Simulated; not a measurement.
# A thicker film of Mg2Ge (111) from two thinner ones

In a field along its normal an insulating film takes a dipole p. Written as a length, p/(ε₀AE), it should grow by 1 − 1/ε for each ångström added.

Set-up. Plane waves with PAW datasets (the program's set soft_2), PBE; antifluorite films relaxed at a bulk in-plane lattice constant near the measured one, then held in weak fields of both signs with a dipole correction (A is the cell's area, E the outer field).

| run | distance between the outer atoms (Å) | p/(ε₀AE) (Å) |
| --- | --- | --- |
| 2 units | 5.194 | 8.165 |
| 3 units | 8.925 | 11.737 |
| 5 units | 16.358 | ? |

Q: Estimate the withheld value from the rows shown.

Two rows fix a line: slope = (11.737 − 8.165) / (8.925 − 5.194) = 0.9574, intercept 3.1922. That slope means ε = 1/(1 − 0.9574) = 23.47. At 16.358 it gives 0.9574 × 16.358 + 3.1922 = 18.853 Å, beyond the rows fitted. Rounding of the rows alone allows about ±0.005 Å there; two rows can't show whether the line holds.

The run itself gives 18.781 Å: a miss of −0.072 Å, or 0.4 % of the value. The length is met to within 1 %, though ε is more sensitive than the length: the two thickest films give ε = 19.11.

**Limits.** This is the electronic response alone. A unit is one step of the cut along the normal (a plane, a pair of planes or a cell), and the layers relax along it, away from their bulk spacing where the functional's lattice constant differs from the one held.

Wall times in the study that this comes from, which may hold more runs than are used here (PBE, Mg2Ge), all on 4 threads of Arm Neoverse V1, shared host:

| run | atoms | k-mesh | cutoff | runs | wall time |
| --- | --- | --- | --- | --- | --- |
| relaxation of atoms | 6 | 12×12×1 | 420 eV | 3 | 27 to 49 s each |
| SCF | 6 | 12×12×1 | 420 eV | 2 | 12 s each |
| relaxation of atoms | 9 | 12×12×1 | 420 eV | 3 | 54 to 84 s each |
| SCF | 9 | 12×12×1 | 420 eV | 2 | 25 s each |
| relaxation of atoms and DOS | 15 | 12×12×1 | 420 eV | 1 | 4 min |
| SCF | 15 | 12×12×1 | 420 eV | 2 | 74 s each |
| relaxation of atoms | 15 | 12×12×1 | 420 eV | 2 | 2.1 min each |
| SCF and bands | 3 | 8×8×8 | 420 eV | 1 | 2.8 s |
| align-bands (post-processing) | 15 | – | – | 1 | 7 s |
